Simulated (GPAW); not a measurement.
# Si2MoN4 (MoSi2N4-type monolayer): sheet polarisability

What do local fields do to the response of Si2MoN4 (MoSi2N4-type monolayer)?

Method: LDA and many-body steps on it, plane waves, in GPAW 26.7.0.

Report form: the programs' logs are mostly left out.

### Step 1. The structure

The cell holds 7 atoms: 1 Mo, 4 N and 2 Si. Its edges and angles: a = 2.866 Å, b = 2.866 Å, c = 17.900 Å, α = 90.0°, β = 90.0°, γ = 120.0°. Vacuum lies along c.

As a file:

```cif
data_structure
_symmetry_space_group_name_H-M 'P 1'
_symmetry_Int_Tables_number 1
_cell_length_a 2.8663
_cell_length_b 2.8663
_cell_length_c 17.9000
_cell_angle_alpha 90.000
_cell_angle_beta 90.000
_cell_angle_gamma 120.000
_cell_volume 127.36
loop_
_atom_site_label
_atom_site_type_symbol
_atom_site_fract_x
_atom_site_fract_y
_atom_site_fract_z
_atom_site_occupancy
Mo1 Mo 0.00000 0.00000 0.50000 1
N2 N 0.33333 0.66667 0.56844 1
N3 N 0.33333 0.66667 0.43156 1
Si4 Si 0.33333 0.66667 0.66539 1
Si5 Si 0.33333 0.66667 0.33461 1
N6 N 0.66667 0.33333 0.69371 1
N7 N 0.66667 0.33333 0.30629 1
```

The structure was relaxed with LDA. The runs that relaxed it are not among those shown.

### Step 2. Empty states on the mesh, 15×15×1 mesh, 103 bands

This step: GPAW 26.7.0; DFT, LDA, plane waves, PAW.

The sums over transitions need many empty states on a uniform mesh; this step solves for them.

The input, run.py:

```python
import json
import numpy as np
from gpaw.mpi import world
from gpaw import GPAW

calc = GPAW('gs.gpw').fixed_density(kpts={'size': (15, 15, 1), 'gamma': True},
    nbands=120,
    convergence={'bands': 103},
    txt='nscf.txt')
calc.write('full.gpw', mode='all')
res = {}
kpts = calc.get_ibz_k_points()
res['kpts'] = kpts
res['eigenvalues'] = [calc.get_eigenvalues(kpt=k) for k in range(len(kpts))]
res['n_electrons'] = calc.get_number_of_electrons()

if world.rank == 0:
    with open('result.json', 'w') as f:
        json.dump(res, f, default=lambda x: x.tolist())
```

On the command line:

```bash
mpirun -n 16 gpaw python run.py
```

Run time: 44 s. Hardware: 16 MPI ranks of Arm Neoverse V2, shared host; peak memory 3.9 GiB.

This step gave:

```yaml
gap: 1.756 eV
k_of_the_valence_top: 0, 0, 0
k_of_the_conduction_bottom: 0.3333, 0.3333, 0
least_direct_gap: 2.161 eV
k_points_computed: 27
lowest_point_of_the_top_converged_band_above_the_valence_top: 36.46 eV
```

On this mesh the gap is 1.756 eV.

### Step 3. RPA response

The response function is computed on a frequency grid, with local fields up to the given cutoff.

This step: linear response, RPA, on LDA, plane waves, PAW.

The input, run.py:

```python
import json
import numpy as np
from gpaw.mpi import world
from gpaw.response.df import DielectricFunction

df = DielectricFunction('full.gpw',
    ecut=50,
    nbands=103,
    eta=0.2,
    frequencies={'type': 'nonlinear', 'domega0': 0.05, 'omega2': 10.0},
    intraband=False,
    truncation='2D',
    txt='df.txt')
res = {'optical': {}, 'eels': []}
for d in 'x':
    y0, y = df.get_polarizability(direction=d, xc='RPA', filename=None)
    res['optical'][d] = [y0.real, y0.imag, y.real, y.imag]
res['w'] = df.get_frequencies()
for q_c in [[0.0666666667, 0, 0], [0.2, 0, 0], [0.4666666667, 0, 0], [0.8, 0, 0], [1.2, 0, 0]]:
    res['eels'].append(df.get_eels_spectrum(q_c=q_c, xc='RPA', filename=None))

if world.rank == 0:
    with open('result.json', 'w') as f:
        json.dump(res, f, default=lambda x: x.tolist())
```

On the command line:

```bash
mpirun -n 16 gpaw python run.py
```

It took 73 s on 16 MPI ranks; peak memory 8.2 GiB; 16 min of CPU time.

This step gave:

- static polarisability of the sheet (Å): 5.461
- the same without local fields: 5.719

The static value is 5.46.

The Im polarisability of the sheet has structure finer than the step of the table below, so its rows give means over 2 eV, whole bins alone (the curve runs from 0 to 39.8 eV). Peaks (eV: height): xx, no local fields 4.2: 6.50, 6.6: 6.36, 8.4: 5.39, 9.8: 5.50; xx, local fields 4.2: 7.09, 6.6: 5.99, 8.4: 5.02.

RPA, broadening 0.2 eV. Table of Im polarisability of the sheet by photon energy; means over each step:

```
photon energy (eV)  xx, no local fields (Å)  xx, local fields (Å)
                 2                     1.46                  1.26
                 4                     4.69                  4.83
                 6                     4.99                  4.87
                 8                     4.83                  4.48
                10                     4.45                  4.07
                12                     3.11                  2.79
                14                     2.15                  2.09
                16                     1.44                  1.35
                18                     1.29                  1.28
                20                    0.865                 0.880
                22                    0.486                 0.529
                24                    0.335                 0.372
                26                    0.282                 0.289
                28                    0.268                 0.255
                30                    0.237                 0.218
                32                    0.212                 0.178
                34                    0.185                 0.176
                36                    0.154                 0.154
                38                    0.500                 0.196
```

### Step 4. RPA response, local-field cutoff (15×15×1 mesh, 103 bands, screening to 15 eV, broadening 0.2 eV)

Changes to run.py since step 3:

```diff
@@ -6,3 +6,3 @@
 df = DielectricFunction('full.gpw',
-    ecut=50,
+    ecut=15,
     nbands=103,
@@ -18,3 +18,3 @@
 res['w'] = df.get_frequencies()
-for q_c in [[0.0666666667, 0, 0], [0.2, 0, 0], [0.4666666667, 0, 0], [0.8, 0, 0], [1.2, 0, 0]]:
+for q_c in [[0.4666666667, 0, 0]]:
     res['eels'].append(df.get_eels_spectrum(q_c=q_c, xc='RPA', filename=None))
```

On the command line:

```bash
mpirun -n 16 gpaw python run.py
```

The job ended after 21 s (16 MPI ranks; peak memory 5.8 GiB).

This step gave:

```
static polarisability of the sheet (Å) : 5.719
the same without local fields          : 5.719
```

The static value is 5.72.

### Step 5. RPA response, fewer bands (15×15×1 mesh, 23 bands, screening to 50 eV, broadening 0.2 eV)

Changes to run.py since step 4:

```diff
@@ -6,4 +6,4 @@
 df = DielectricFunction('full.gpw',
-    ecut=15,
-    nbands=103,
+    ecut=50,
+    nbands=23,
     eta=0.2,
@@ -18,3 +18,3 @@
 res['w'] = df.get_frequencies()
-for q_c in [[0.4666666667, 0, 0]]:
+for q_c in []:
     res['eels'].append(df.get_eels_spectrum(q_c=q_c, xc='RPA', filename=None))
```

On the command line:

```bash
mpirun -n 16 gpaw python run.py
```

Wall time 6.1 s (16 MPI ranks); peak memory 7.1 GiB.

Numbers from this step:

```yaml
static_polarisability_of_the_sheet_a: 2.622
the_same_without_local_fields: 2.760
```

### Step 6. RPA response, scissors (15×15×1 mesh, 103 bands, screening to 50 eV, broadening 0.2 eV)

Changes to run.py since step 5:

```diff
@@ -7,3 +7,3 @@
     ecut=50,
-    nbands=23,
+    nbands=103,
     eta=0.2,
@@ -12,2 +12,3 @@
     truncation='2D',
+    eshift=1.0,
     txt='df.txt')
```

On the command line:

```bash
mpirun -n 16 gpaw python run.py
```

The job ended after 12 s (16 MPI ranks; peak memory 8 GiB).

This step gave:

```
static polarisability of the sheet (Å) : 4.640
the same without local fields          : 4.839
```

The static value is 4.64.

The Im polarisability of the sheet has structure finer than the step of the table below, so its rows give means over 1 eV, whole bins alone (the curve runs from 0 to 39.8 eV). Peaks (eV: height): xx, no local fields 5.2: 6.49, 7.6: 6.35, 9.4: 5.42, 10.8: 5.50; xx, local fields 5.2: 7.11, 7.6: 5.99, 9.4: 5.05.

RPA, broadening 0.2 eV. The Im polarisability of the sheet by photon energy; means over each step:

```
photon energy (eV)  xx, no local fields (Å)  xx, local fields (Å)
                 1                   0.0593                0.0555
                 2                    0.179                 0.165
                 3                     1.15                  1.00
                 4                     4.02                  3.56
                 5                     5.47                  5.71
                 6                     3.25                  3.63
                 7                     5.33                  5.21
                 8                     5.62                  5.25
                 9                     4.67                  4.32
                10                     4.74                  4.41
                11                     4.79                  4.37
                12                     3.40                  3.08
                13                     3.21                  2.86
                14                     2.65                  2.45
                15                     2.23                  2.18
                16                     1.52                  1.53
                17                     1.40                  1.33
                18                     1.51                  1.40
                19                     1.30                  1.30
                20                     1.01                  1.06
                21                    0.852                 0.856
                22                    0.725                 0.775
                23                    0.444                 0.488
                24                    0.413                 0.443
                25                    0.321                 0.364
                26                    0.291                 0.312
                27                    0.279                 0.287
                28                    0.279                 0.275
                29                    0.267                 0.257
                30                    0.260                 0.237
                31                    0.237                 0.221
                32                    0.215                 0.192
                33                    0.211                 0.178
                34                    0.217                 0.175
                35                    0.186                 0.180
                36                    0.151                 0.166
                37                    0.154                 0.155
                38                    0.196                 0.156
                39                    0.546                 0.200
```

### Step 7. RPA response, unknown integration mode (15×15×1 mesh, 103 bands, screening to 30 eV, broadening 0.2 eV)

Changes to run.py since step 6:

```diff
@@ -6,3 +6,3 @@
 df = DielectricFunction('full.gpw',
-    ecut=50,
+    ecut=30,
     nbands=103,
@@ -12,3 +12,3 @@
     truncation='2D',
-    eshift=1.0,
+    integrationmode='gaussian',
     txt='df.txt')
```

On the command line:

```bash
mpirun -n 16 gpaw python run.py
```

Elapsed: 13 s, on 16 MPI ranks; peak memory 2.6 GiB.

The run stopped with an error after 13 s.

The program's words: ValueError: Integration mode "gaussian" not implemented.

The fault put into this input: unknown integration mode.

### Step 8. The runs together

Times are wall times on 16 MPI ranks of Arm Neoverse V2, shared host, good to a factor of about two.

The polarisability of a sheet is α = (ε − 1) L / 4π, with L the height of the cell, and does not depend on L.

```
                                                                                              run  static polarisability (Å)  without local fields   time
                                                                                     RPA response                       5.46                  5.72   73 s
RPA response, local-field cutoff (15×15×1 mesh, 103 bands, screening to 15 eV, broadening 0.2 eV)                       5.72                  5.72   21 s
        RPA response, fewer bands (15×15×1 mesh, 23 bands, screening to 50 eV, broadening 0.2 eV)                       2.62                  2.76  6.1 s
          RPA response, scissors (15×15×1 mesh, 103 bands, screening to 50 eV, broadening 0.2 eV)                       4.64                  4.84   12 s
```

### Step 9. What came out

```
RPA response                                                                                      : static polarisability (Å) 5.46
RPA response, local-field cutoff (15×15×1 mesh, 103 bands, screening to 15 eV, broadening 0.2 eV) : static polarisability (Å) 5.72
RPA response, fewer bands (15×15×1 mesh, 23 bands, screening to 50 eV, broadening 0.2 eV)         : static polarisability (Å) 2.62
RPA response, scissors (15×15×1 mesh, 103 bands, screening to 50 eV, broadening 0.2 eV)           : static polarisability (Å) 4.64
```

What this shows: In the optical limit the electronic static polarisability (Å) is 5.46, against 5.72 without local fields. RPA response, local-field cutoff (15×15×1 mesh, 103 bands, screening to 15 eV, broadening 0.2 eV): static polarisability (Å) = 5.72. RPA response, fewer bands (15×15×1 mesh, 23 bands, screening to 50 eV, broadening 0.2 eV): static polarisability (Å) = 2.62. RPA response, scissors (15×15×1 mesh, 103 bands, screening to 50 eV, broadening 0.2 eV): static polarisability (Å) = 4.64. ε(0) converges slowly with a Γ-centred mesh, and this one is not shown settled. Unless a shift is named, the levels are those of the density functional, and only a kernel with a long-range part can bind an exciton.

[Paths, hosts, dates, memory and timing lines, banners, echoed tables and standing remarks are left out of the program output.]

[Logs are printed without paths, hosts, clocks, repeated set-up lines and the standing remarks that a program may print on its own settings, such as how far it seeks lower states.]

[Runs of the session that timed out or met a known fault of the program may be left out.]

[Hosts, paths, dates, database ids (printed as entryN), source tags and the programs' standing remarks are cut or masked in the printed files.]
